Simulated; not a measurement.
# Calculated records

GaC (built on the sites of a database entry of TlC): from the cell to its phonons. The structure is cubic, space group Pm-3m (No. 221). The conventional cell has a = 2.775 Å, b = 2.775 Å, c = 2.775 Å, α = 90.00°, β = 90.00°, γ = 90.00°. Ga has 8 C at 2.40 Å nearest. Nearest to C lie 8 Ga at 2.40 Å. Farther neighbours are not listed. The calculation used DFT PBEsol, scalar-relativistic, plane waves, norm-conserving pseudopotentials, with cutoff 1115.67 eV, 16×16×16 k-mesh, 4×4×4 q-mesh, Methfessel-Paxton occupations, smearing width 0.15 eV in one of its runs. The space group (within 0.01 Å) is Pm-3m. The volume per atom is 10.7 Å³. The electronic character is no gap on this mesh, the highest optical mode at the zone centre (no LO-TO term) is -139 cm⁻¹ and the lowest optical zone-centre mode is -139 cm⁻¹. The lowest mode on the q mesh (acoustic modes at Γ apart) is -557 cm⁻¹, the highest frequency on the path or at a solved wavevector is 238 cm⁻¹ and for “imaginary modes on the 4×4×4 q mesh” the answer is yes. It took 2 runs, 16 min in all on 4 threads of Arm Neoverse V1, shared host (the runs of this entry). Modes are clearly imaginary (beyond 10i cm⁻¹) at 10 of the 10 irreducible wavevectors, most at q = (0.25, -0.5, -0.5) (556.6i cm⁻¹), so this structure is not a minimum of the energy. The optical modes at Γ form one degenerate level at -139 cm⁻¹ (negative means imaginary). The structure was built from a prototype and need not be the compound's stable phase. The program's warnings: vibrations at or below zero. With no gap, or one that is small against the smearing, the frequencies hang on the k mesh and the smearing, most of all near Kohn anomalies. The phonon runs are without spin polarisation, although the cell has an odd electron count. The starting cell was built on a prototype and not taken from a measurement, so the phase need not exist. These are harmonic frequencies at zero temperature: anharmonic shifts, linewidths and thermal expansion are left out.

```xyz
2
Lattice="2.7755 0.0000 0.0000 0.0000 2.7755 0.0000 0.0000 0.0000 2.7755" Properties=species:S:1:pos:R:3 pbc="T T T"
Ga    0.0000    0.0000    0.0000
C     1.3877    1.3877    1.3877
```

[Logs are printed without paths, hosts, clocks, repeated set-up lines and the standing remarks that a program may print on its own settings, such as how far it seeks lower states.]

[Hosts, paths, dates, database ids (printed as entryN), source tags and the programs' standing remarks are cut or masked in the printed files.]
